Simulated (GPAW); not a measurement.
# Near-edge structure at the C K edge of C (Diamond, Fd-3m), part 2 of 3

How does the C K edge of C (Diamond, Fd-3m) move when the bonds are compressed or stretched?

GPAW 26.7.0; X-ray absorption from dipole matrix elements to empty bands, plane-wave PAW LDA.

So far. Step 2 (Ground state of the crystal): The mesh shows a gap of 4.13 eV, so the hole is first treated in a charged cell, without the excited electron.

## (4) Spectrum with FCH, C atom 1

The holes are 5.0 Å apart. In GPAW the data set carries the hole's charge, so charge=0 means a charged cell and charge=-1 a neutral one. The excited electron is left out and a uniform background balances the charge. After the field has converged, empty bands are computed with the density fixed and the dipole matrix elements are summed.

The absorber has 4 C at 1.54 Å (tetrahedral, site symmetry -43m).

xas.py

```python
import numpy as np
from ase import Atoms
from ase.parallel import parprint, paropen
from gpaw import GPAW, PW, FermiDirac, Mixer, MixerDif, setup_paths
from gpaw.test import gen
setup_paths.insert(0, '.')
gen('C', name='fch1s', xcname='LDA', corehole=(1, 0, 1), write_xml=True)
from gpaw.mpi import world
world.barrier()

atoms = Atoms('C16',
    cell=[[0, 3.56674, 3.56674],
     [3.56674, 0, 3.56674],
     [3.56674, 3.56674, 0]],
    scaled_positions=[[0.375, 0.375, 0.375],
     [0.375, 0.375, 0.875],
     [0.375, 0.875, 0.375],
     [0.875, 0.375, 0.375],
     [0.375, 0.875, 0.875],
     [0.875, 0.375, 0.875],
     [0.875, 0.875, 0.375],
     [0.875, 0.875, 0.875],
     [0.25, 0.25, 0.25],
     [0.25, 0.25, 0.75],
     [0.25, 0.75, 0.25],
     [0.75, 0.25, 0.25],
     [0.25, 0.75, 0.75],
     [0.75, 0.25, 0.75],
     [0.75, 0.75, 0.25],
     [0.75, 0.75, 0.75]],
    pbc=True)
atoms.calc = calc = GPAW(legacy_gpaw=True, mode=PW(430), xc='LDA', setups={0: 'fch1s'},
    kpts={'size': (5, 5, 5), 'gamma': True}, occupations=FermiDirac(0.02),
    charge=0, mixer=Mixer(0.1, 5, 50), maxiter=150,
    convergence={'density': 0.0001}, txt='scf.txt')
energy = atoms.get_potential_energy() + calc.get_reference_energy()
ef = calc.get_fermi_level()
out = dict(energy=energy, fermi=ef, forces=atoms.get_forces().tolist())
parprint(f'all-electron energy {energy:.4f} eV, Fermi level {ef:.4f} eV')
ev = np.array([[calc.get_eigenvalues(k, s) for k in range(len(calc.get_ibz_k_points()))] for s in range(calc.get_number_of_spins())])
out['homo'], out['lumo'], out['counts'] = ev[ev < ef].max(), ev[ev > ef].min(), sorted(set((ev < ef).sum((0, 2)).tolist()))
out['filled'] = (ev[:, 0] < ef).sum(1).tolist()

from ase.units import Ha
from gpaw.xas import dipole_matrix_elements
nb = int(calc.get_number_of_electrons() / 2) + 57
top, nb = nb, nb + 8 + nb // 12
nscf = calc.fixed_density(kpts={'size': (6, 6, 6), 'gamma': True}, nbands=nb,
    convergence={'bands': top, 'eigenstates': 1e-5}, maxiter=60, txt='nscf.txt')
cell = atoms.cell.array
ops = [cell.T @ U.T @ np.linalg.inv(cell.T) for U in nscf.wfs.kd.symmetry.op_scc]
filled = [32]  # bands filled in the ground state, by spin
E = np.arange(-6, 34, 0.1)
fwhm = np.interp(E, [4, 25], [0.9, 3.5])
Y, X, zero, highest = 0, 0, 1e9, 1e9
for spin in range(nscf.get_number_of_spins()):
    wfs = nscf.wfs
    A = dipole_matrix_elements(wfs.setups[0])
    eps = np.zeros((wfs.kd.nibzkpts, nb))
    d = np.zeros((3, A.shape[1], wfs.kd.nibzkpts, nb), complex)
    for kpt in wfs.kpt_u:
        if kpt.s == spin and 0 in kpt.P_ani:
            eps[kpt.k] = kpt.eps_n * Ha
            d[:, :, kpt.k] = (kpt.weight * wfs.nspins / 2) ** 0.5 * np.inner(A, kpt.P_ani[0])
    world.sum(eps)
    world.sum(d)
    T = np.einsum('amkn,bmkn->abkn', d, d.conj()).real
    T = sum(np.einsum('ai,ijkn,bj->abkn', R, T, R) for R in ops) / len(ops)
    empty = np.ones_like(eps, bool) & (np.arange(nb) >= filled[spin])
    zero, highest = min(zero, eps[empty].min()), min(highest, eps[:, top - 1].min())
    lines = [(eps, T, empty)] if spin == 0 else lines + [(eps, T, empty)]
for eps, T, empty in lines:
    f = np.einsum('aakn->akn', T).reshape(3, -1)
    x = eps.ravel() - zero
    w = np.interp(x, E, fwhm) / 2.35482
    g = np.exp(-0.5 * ((E[:, None] - x) / w) ** 2) / (w * (2 * np.pi) ** 0.5)
    Y = Y + (f * empty.ravel()) @ g.T
    X = X + (f * ~empty.ravel()) @ g.T
out.update(E=E.round(2).tolist(), xas=Y.tolist(), xes=X.tolist(), zero=zero, valid=highest - zero, nk=len(eps), nb=nb)
for i in range(0, len(E), 10):
    parprint(f'{E[i]:7.2f}', *(f'{v:10.3e}' for v in Y[:, i]))
import json
with paropen('out.json', 'w') as f:
    json.dump(out, f)
```

Started as:

```sh
> OMP_NUM_THREADS=1 mpirun -n 2 gpaw python xas.py
```

Numbers of over 12 decimals in the logs are rounded to 6 here.

The log of the run:

```text
Input parameters:
  convergence: {density: 0.0001}
  kpts: {gamma: True,
         size: (5, 5, 5)}
  maxiter: 150
  mixer: {backend: pulay,
          beta: 0.1,
          method: separate,
          nmaxold: 5,
          weight: 50}
  mode: {ecut: 430.0,
         name: pw}
  occupations: {fixmagmom: False,
                name: fermi-dirac,
                width: 0.02}
  setups: {0: fch1s}

Initialize ...

[... PAW data sets ...]

Reference energy: -15999.349605  # eV

Spin-paired calculation

[... convergence settings ...]
Symmetries present (total): 6
  [... symmetry matrices ...]

125 k-points: 5 x 5 x 5 Monkhorst-Pack grid
19 k-points in the irreducible part of the Brillouin zone
       k-points in crystal coordinates                weights
   0:     0.00000000    0.00000000    0.00000000          1/125
   1:     0.20000000    0.00000000   -0.20000000          6/125
   2:     0.20000000    0.00000000    0.00000000          6/125
   3:     0.20000000    0.20000000   -0.20000000          6/125
   4:     0.20000000    0.20000000    0.00000000          6/125
   5:     0.20000000    0.20000000    0.20000000          2/125
   6:     0.40000000   -0.20000000   -0.20000000          6/125
   7:     0.40000000    0.00000000   -0.40000000          6/125
   8:     0.40000000    0.00000000   -0.20000000         12/125
   9:     0.40000000    0.00000000    0.00000000          6/125
          ...
  18:     0.40000000    0.40000000    0.40000000          2/125

Wave functions: Plane wave expansion
  Cutoff energy: 430.000 eV
  Number of coefficients (min, max): 1828, 1851
  Pulay-stress correction: 0.000000 eV/Ang^3 (de/decut=0.000000)
  Using FFTW library
  Wavefunction extrapolation:
    Improved wavefunction reuse through dual PAW basis

Occupation numbers: Fermi-Dirac:
  width: 0.0200  # eV

Eigensolver
   Davidson(niter=2)

Densities:
  Coarse grid: 25*25*25 grid
  Fine grid: 50*50*50 grid
  Total Charge: 1.000000

Density mixing:
  Method: separate
  Backend: pulay
  Linear mixing parameter: 0.1
  old densities: 5
  Width of damping distribution: 1.1
  Damping of long wavelength oscillations: 50

[... Hamiltonian set-up ...]
Number of atoms: 16
Number of atomic orbitals: 64
Number of bands in calculation: 43
Number of valence electrons: 64
Bands to converge: occupied

... initialized

Initializing position-dependent things.

Density initialized from atomic densities
Creating initial wave functions:
  43 bands from LCAO basis set

                     C
               C  C
             C  C
           C  C     C
        C     C  C
            C  C
          C  C
       C

Atomic positions and initial magnetic moments

Positions:
   0 C      2.675055    2.675055    2.675055    ( 0.0000,  0.0000,  0.0000)
   1 C      4.458425    4.458425    2.675055    ( 0.0000,  0.0000,  0.0000)
   2 C      4.458425    2.675055    4.458425    ( 0.0000,  0.0000,  0.0000)
   3 C      2.675055    4.458425    4.458425    ( 0.0000,  0.0000,  0.0000)
   4 C      6.241795    4.458425    4.458425    ( 0.0000,  0.0000,  0.0000)
   5 C      4.458425    6.241795    4.458425    ( 0.0000,  0.0000,  0.0000)
   6 C      4.458425    4.458425    6.241795    ( 0.0000,  0.0000,  0.0000)
[...]
13 C      3.566740    5.350110    3.566740    ( 0.0000,  0.0000,  0.0000)
  14 C      3.566740    3.566740    5.350110    ( 0.0000,  0.0000,  0.0000)
  15 C      5.350110    5.350110    5.350110    ( 0.0000,  0.0000,  0.0000)

Unit cell:
           periodic     x           y           z      points  spacing
  1. axis:    yes    0.000000    3.566740    3.566740    25     0.1647
  2. axis:    yes    3.566740    0.000000    3.566740    25     0.1647
  3. axis:    yes    3.566740    3.566740    0.000000    25     0.1647

  Lengths:   5.044132   5.044132   5.044132
  Angles:   60.000000  60.000000  60.000000

Effective grid spacing dv^(1/3) = 0.1798

iter:   1  -193.812189
iter:   2  -191.550492   -1.84  -0.81
iter:   3  -187.898563   -1.08  -0.87
iter:   4  -187.264584   -1.99  -1.22
iter:   5  -187.302530   -2.26  -1.53
iter:   6  -187.275248   -2.85  -1.84
iter:   7  -187.243189   -2.98  -1.97
iter:   8  -187.238798   -3.54  -2.59
iter:   9  -187.237975c  -4.67  -2.81
iter:  10  -187.237943c  -5.82  -3.49
iter:  11  -187.237932c  -5.64  -3.58
iter:  12  -187.237922c  -6.57  -3.77
iter:  13  -187.237917c  -6.61  -3.88
iter:  14  -187.237915c  -7.14  -4.24c
iter:  15  -187.237915c  -7.86c -4.46c

Converged after 15 iterations.

Dipole moment: (16.742815, 16.742815, 16.742815) |e|*Ang

Energy contributions relative to reference atoms: (reference = -15999.349605)

Kinetic:        +95.392584
Potential:     -118.824053
External:        +0.000000
XC:            -163.912762
Entropy (-ST):   -0.000000
Local:           +0.106316
SIC:             +0.000000
--------------------------
Free energy:   -187.237915
Extrapolated:  -187.237915

Showing only first 2 kpts
 Kpt  Band  Eigenvalues  Occupancy
  0    30     11.70147    2.00000
  0    31     11.70148    2.00000
  0    32     15.48758    0.00000
  0    33     16.17719    0.00000

  1    30      9.60041    2.00000
  1    31     11.23010    2.00000
  1    32     16.18783    0.00000
[...]
Fermi level: 12.21050

Gap: 3.773 eV
Transition (v -> c):
  (s=0, k=0, n=31, [0.00, 0.00, 0.00]) -> (s=0, k=4, n=32, [0.20, 0.20, 0.00])
Direct/indirect transitions are different
Direct gap: 3.786 eV
Transition at: (s=0, k=0, n=31, [0.00, 0.00, 0.00])

Forces in eV/Ang:
  0 C    -0.00001   -0.00001   -0.00001
  1 C     0.00000    0.00000    0.84838
  2 C     0.00000    0.84838    0.00000
  3 C     0.84838    0.00000    0.00000
  4 C    -0.84839   -0.00000   -0.00000
  5 C    -0.00000   -0.84839   -0.00000
  6 C    -0.00000   -0.00000   -0.84839
[...]
13 C    -0.19142    0.19143   -0.19142
 14 C    -0.19142   -0.19142    0.19143
 15 C     0.19143    0.19143    0.19143
Scalar-relativistic atomic LDA calculation for C (Carbon, Z=6)
Core hole in 1s state (1s occupation: 1.0)
300 radial gridpoints.
|------------------------------------------------|
|------------------------------------------------|
[... the atom generator's iteration count ...]

Energy contributions:
-------------------------
Kinetic:      +26.191319
XC:            -3.250568
Potential:    -49.301465
-------------------------
Total:        -26.360713

state      eigenvalue         ekin         rmax
-----------------------------------------------
1s^1.0 :   -12.242791    17.075241        0.169
2s^2.0 :    -1.088966     2.357774        1.067
2p^2.0 :    -0.788324     2.200265        0.916
-----------------------------------------------
(units: Bohr and Hartree)

Generating PAW setup
Kinetic energy of the core from tauc = 17.083225
Cutoffs:
rc(s)=1.200
rc(p)=1.200
rc(d)=1.200
rc(vbar)=1.080
rc(comp)=1.200
rc(nct)=1.200

Kinetic energy of the core states: 17.075241
Charge: 1.0
Core electrons: 1.0
Valence electrons: 4.0
Pseudo-core charge: 0.009839
Shape function alpha=6.944
Pseudo-electron charge 3.948111
state    eigenvalue         norm
--------------------------------
2s(2) :    -1.088966     1.079442
*s    :    -0.088966
2p(2) :    -0.788324     0.889693
*p    :     0.211676
*d    :     0.000000
--------------------------------

Diagonalizing with gridspacing h=0.050

state   all-electron     PAW
-------------------------------
2s:      -1.088966    -1.089850
2p:      -0.788324    -0.789871
*d:                   -0.068511
*f:                   -0.014334
-------------------------------
all-electron energy -16186.5875 eV, Fermi level 12.2105 eV
[...]
31.00  3.784e-05  3.784e-05  3.784e-05
  32.00  3.763e-05  3.763e-05  3.763e-05
  33.00  4.317e-05  4.317e-05  4.317e-05
```

Elapsed: 90 s, on 2 MPI ranks of Arm Neoverse V1, shared host; peak memory 0.33 GiB; 3 min of CPU time.

The C K spectrum, C atom 1, full core hole (charged cell) (energy from the lowest empty level; intensity scaled to a mean of 1 over the first 19 eV):

| E (eV) | intensity |
| --- | --- |
| -2.0 | 0.00 |
| -1.4 | 0.00 |
| -0.8 | 0.01 |
| -0.2 | 0.23 |
| 0.4 | 1.07 |
| 1.0 | 1.89 |
| 1.6 | 1.69 |
| 2.2 | 1.94 |
| 2.8 | 2.50 |
| 3.4 | 2.31 |
| 4.0 | 1.74 |
| 4.6 | 1.65 |
| 5.2 | 1.15 |
| 5.8 | 0.88 |
| 6.4 | 1.03 |
| 7.0 | 0.88 |
| 7.6 | 0.76 |
| 8.2 | 0.87 |
| 8.8 | 1.01 |
| 9.4 | 1.10 |
| 10.0 | 1.02 |
| 10.6 | 0.74 |
| 11.2 | 0.40 |
| 11.8 | 0.18 |
| 12.4 | 0.12 |
| 13.0 | 0.18 |
| 13.6 | 0.30 |
| 14.2 | 0.46 |
| 14.8 | 0.63 |
| 15.4 | 0.79 |
| 16.0 | 0.91 |
| 16.6 | 0.95 |
| 17.2 | 0.91 |
| 17.8 | 0.79 |
| 18.4 | 0.66 |
| 19.0 | 0.54 |
| 19.6 | 0.42 |
| 20.2 | 0.33 |

Main maxima below 19 eV (height): 1.1 eV (1.91), 3.0 eV (2.59), 6.5 eV (1.03), 9.5 eV (1.10) and 16.6 eV (0.95). A K edge sees empty p states; a tetrahedral site has σ* states alone, so there is no π* peak.

The hole costs E(hole) − E(ground) = 275.49 eV, and the lowest empty level of the hole cell on the spectrum's mesh lies at 15.47 eV, which puts the zero at 290.96 eV. One term is added: -6.67 eV, since the hole is spin-paired here and a spin-polarised one costs that much less in the free atom (computed apart). The photon energy is then 284.29 eV. The functional and the charged cell's background leave an error in such absolute values: in the free atom LDA prices this hole 2.9 eV below PBE (computed apart), and PBE is itself good to a few eV.

## (5) Supercell without a hole, the energy reference

The cell changes for the next run, so it gets a reference energy of its own.

The cell differs from the one that the last finished run ended in (a 5.044 → 4.993 Å, b 5.044 → 4.993 Å, c 5.044 → 4.993 Å).

scf.py

```python
import numpy as np
from ase import Atoms
from ase.parallel import parprint, paropen
from gpaw import GPAW, PW, FermiDirac, Mixer, MixerDif, setup_paths
from gpaw.test import gen
setup_paths.insert(0, '.')
gen('C', name='nch1s', xcname='LDA', corehole=(1, 0, 0), write_xml=True)
from gpaw.mpi import world
world.barrier()

atoms = Atoms('C16',
    cell=[[0, 3.53070986, 3.53070986],
     [3.53070986, 0, 3.53070986],
     [3.53070986, 3.53070986, 0]],
    scaled_positions=[[0.375, 0.375, 0.375],
     [0.375, 0.375, 0.875],
     [0.375, 0.875, 0.375],
     [0.875, 0.375, 0.375],
     [0.375, 0.875, 0.875],
     [0.875, 0.375, 0.875],
     [0.875, 0.875, 0.375],
     [0.875, 0.875, 0.875],
     [0.25, 0.25, 0.25],
     [0.25, 0.25, 0.75],
     [0.25, 0.75, 0.25],
     [0.75, 0.25, 0.25],
     [0.25, 0.75, 0.75],
     [0.75, 0.25, 0.75],
     [0.75, 0.75, 0.25],
     [0.75, 0.75, 0.75]],
    pbc=True)
atoms.calc = calc = GPAW(legacy_gpaw=True, mode=PW(430), xc='LDA', setups={0: 'nch1s'},
    kpts={'size': (5, 5, 5), 'gamma': True}, occupations=FermiDirac(0.02),
    charge=0, mixer=Mixer(0.1, 5, 50), maxiter=150,
    convergence={'density': 0.0001}, txt='scf.txt')
energy = atoms.get_potential_energy() + calc.get_reference_energy()
ef = calc.get_fermi_level()
out = dict(energy=energy, fermi=ef, forces=atoms.get_forces().tolist())
parprint(f'all-electron energy {energy:.4f} eV, Fermi level {ef:.4f} eV')
ev = np.array([[calc.get_eigenvalues(k, s) for k in range(len(calc.get_ibz_k_points()))] for s in range(calc.get_number_of_spins())])
out['homo'], out['lumo'], out['counts'] = ev[ev < ef].max(), ev[ev > ef].min(), sorted(set((ev < ef).sum((0, 2)).tolist()))
out['filled'] = (ev[:, 0] < ef).sum(1).tolist()
import json
with paropen('out.json', 'w') as f:
    json.dump(out, f)
```

Started as:

```sh
> OMP_NUM_THREADS=1 mpirun -n 2 gpaw python scf.py
```

The log of the run:

```text
Input parameters:
  convergence: {density: 0.0001}
  kpts: {gamma: True,
         size: (5, 5, 5)}
  maxiter: 150
  mixer: {backend: pulay,
          beta: 0.1,
          method: separate,
          nmaxold: 5,
          weight: 50}
  mode: {ecut: 430.0,
         name: pw}
  occupations: {fixmagmom: False,
                name: fermi-dirac,
                width: 0.02}
  setups: {0: nch1s}

Initialize ...

[...]
2s(2) :    -0.501207     1.045313
*s    :     0.498793
2p(2) :    -0.198967     0.954320
*p    :     0.801033
*d    :     0.000000
--------------------------------

Diagonalizing with gridspacing h=0.050

state   all-electron     PAW
-------------------------------
2s:      -0.501207    -0.501829
2p:      -0.198967    -0.199729
*d:                    0.045938
*f:                    0.074849
-------------------------------
all-electron energy -16462.1745 eV, Fermi level 13.3877 eV
[key lines of the parts left out:]
Converged after 11 iterations.
Dipole moment: (16.956402, 16.956402, 16.956402) |e|*Ang
Free energy:   -161.333837
Fermi level: 13.38772
```

Run time: 23 s. Hardware: 2 MPI ranks; peak memory 0.24 GiB; 46 s of CPU time.

Reference energy: -16462.175 eV with the cores included.

## (6) Spectrum with FCH, C atom 1

Shorter bonds are expected to push antibonding states and scattering resonances up, and longer ones down; the cell is scaled to test that.

Changed against the first core-hole run: volume scale from 1 to 0.97.

Edit xas.py of step 4 so:

```diff
@@ -11,5 +11,5 @@
 atoms = Atoms('C16',
-    cell=[[0, 3.56674, 3.56674],
-     [3.56674, 0, 3.56674],
-     [3.56674, 3.56674, 0]],
+    cell=[[0, 3.53070986, 3.53070986],
+     [3.53070986, 0, 3.53070986],
+     [3.53070986, 3.53070986, 0]],
     scaled_positions=[[0.375, 0.375, 0.375],
@@ -45,3 +45,3 @@
 from gpaw.xas import dipole_matrix_elements
-nb = int(calc.get_number_of_electrons() / 2) + 57
+nb = int(calc.get_number_of_electrons() / 2) + 56
 top, nb = nb, nb + 8 + nb // 12
```

Started as:

```sh
> OMP_NUM_THREADS=1 mpirun -n 2 gpaw python xas.py
```

The log of the run:

```text
Input parameters:
  convergence: {density: 0.0001}
  kpts: {gamma: True,
         size: (5, 5, 5)}
  maxiter: 150
  mixer: {backend: pulay,
          beta: 0.1,
          method: separate,
          nmaxold: 5,
          weight: 50}
  mode: {ecut: 430.0,
         name: pw}
  occupations: {fixmagmom: False,
                name: fermi-dirac,
                width: 0.02}
  setups: {0: fch1s}

Initialize ...

[...]
*p    :     0.211676
*d    :     0.000000
--------------------------------

Diagonalizing with gridspacing h=0.050

state   all-electron     PAW
-------------------------------
2s:      -1.088966    -1.089850
2p:      -0.788324    -0.789871
*d:                   -0.068511
*f:                   -0.014334
-------------------------------
all-electron energy -16187.2397 eV, Fermi level 12.7741 eV
[...]
32.00  3.430e-05  3.430e-05  3.430e-05
  33.00  3.469e-05  3.469e-05  3.469e-05
[key lines of the parts left out:]
Converged after 15 iterations.
Dipole moment: (16.714556, 16.714556, 16.714556) |e|*Ang
Free energy:   -187.890074
Fermi level: 12.77414
```

Wall time 90 s (2 MPI ranks); peak memory 0.32 GiB.

| E (eV) | first run | this run |
| --- | --- | --- |
| -2.0 | 0.00 | 0.00 |
| -1.0 | 0.00 | 0.00 |
| 0.0 | 0.44 | 0.40 |
| 1.0 | 1.89 | 1.83 |
| 2.0 | 1.78 | 1.70 |
| 3.0 | 2.59 | 2.53 |
| 4.0 | 1.74 | 1.72 |
| 5.0 | 1.35 | 1.44 |
| 6.0 | 0.93 | 0.88 |
| 7.0 | 0.88 | 0.93 |
| 8.0 | 0.82 | 0.79 |
| 9.0 | 1.05 | 1.03 |
| 10.0 | 1.02 | 1.10 |
| 11.0 | 0.51 | 0.69 |
| 12.0 | 0.14 | 0.22 |
| 13.0 | 0.18 | 0.16 |
| 14.0 | 0.41 | 0.34 |
| 15.0 | 0.68 | 0.60 |
| 16.0 | 0.91 | 0.84 |
| 17.0 | 0.93 | 0.94 |
| 18.0 | 0.75 | 0.83 |
| 19.0 | 0.54 | 0.63 |
| 20.0 | 0.35 | 0.45 |

The scaled spectrum changes by 6 % r.m.s. The highest intensity below 16 eV goes from 3.0 eV (2.59) to 3.1 eV (2.54).

The photon energy of the zero moves by +0.05 eV.

## (7) Reference energy of the supercell

The cell and mesh change for the next run, so it gets a reference energy of its own.

The cell differs from the one that the last finished run ended in (a 4.993 → 5.143 Å, b 4.993 → 5.143 Å, c 4.993 → 5.143 Å).

Edit scf.py of step 5 so:

```diff
@@ -11,5 +11,5 @@
 atoms = Atoms('C16',
-    cell=[[0, 3.53070986, 3.53070986],
-     [3.53070986, 0, 3.53070986],
-     [3.53070986, 3.53070986, 0]],
+    cell=[[0, 3.63669384, 3.63669384],
+     [3.63669384, 0, 3.63669384],
+     [3.63669384, 3.63669384, 0]],
     scaled_positions=[[0.375, 0.375, 0.375],
@@ -32,3 +32,3 @@
 atoms.calc = calc = GPAW(legacy_gpaw=True, mode=PW(430), xc='LDA', setups={0: 'nch1s'},
-    kpts={'size': (5, 5, 5), 'gamma': True}, occupations=FermiDirac(0.02),
+    kpts={'size': (4, 4, 4), 'gamma': True}, occupations=FermiDirac(0.02),
     charge=0, mixer=Mixer(0.1, 5, 50), maxiter=150,
```

Started as:

```sh
> OMP_NUM_THREADS=1 mpirun -n 2 gpaw python scf.py
```

The log of the run:

```text
Input parameters:
  convergence: {density: 0.0001}
  kpts: {gamma: True,
         size: (4, 4, 4)}
  maxiter: 150
  mixer: {backend: pulay,
          beta: 0.1,
          method: separate,
          nmaxold: 5,
          weight: 50}
  mode: {ecut: 430.0,
         name: pw}
  occupations: {fixmagmom: False,
                name: fermi-dirac,
                width: 0.02}
  setups: {0: nch1s}

Initialize ...

[...]
2s(2) :    -0.501207     1.045313
*s    :     0.498793
2p(2) :    -0.198967     0.954320
*p    :     0.801033
*d    :     0.000000
--------------------------------

Diagonalizing with gridspacing h=0.050

state   all-electron     PAW
-------------------------------
2s:      -0.501207    -0.501829
2p:      -0.198967    -0.199729
*d:                    0.045938
*f:                    0.074849
-------------------------------
all-electron energy -16461.2579 eV, Fermi level 11.8970 eV
[key lines of the parts left out:]
Converged after 15 iterations.
Dipole moment: (17.025710, 17.025710, 17.025710) |e|*Ang
Free energy:   -160.417291
Fermi level: 11.89703
```

The job ended after 21 s (2 MPI ranks; peak memory 0.24 GiB).

Reference energy: -16461.258 eV with the cores included.

[end of part 2 of 3]

[Banner, clock and machine lines of the logs are left out without a mark of their own.]

[Logs are printed without paths, hosts, clocks, repeated set-up lines and the standing remarks that a program may print on its own settings, such as how far it seeks lower states.]

[Hosts, paths, dates, database ids (printed as entryN), source tags and the programs' standing remarks are cut or masked in the printed files.]

[Lists of maxima count a maximum above −3 eV only where it reaches 4 % of the highest in the window and stands out from its surroundings by 2 % of it (1.5 % where it reaches 55 %); shoulders and weaker maxima are passed over, and of the rest the first, up to two pre-edge ones and the few strongest are named.]
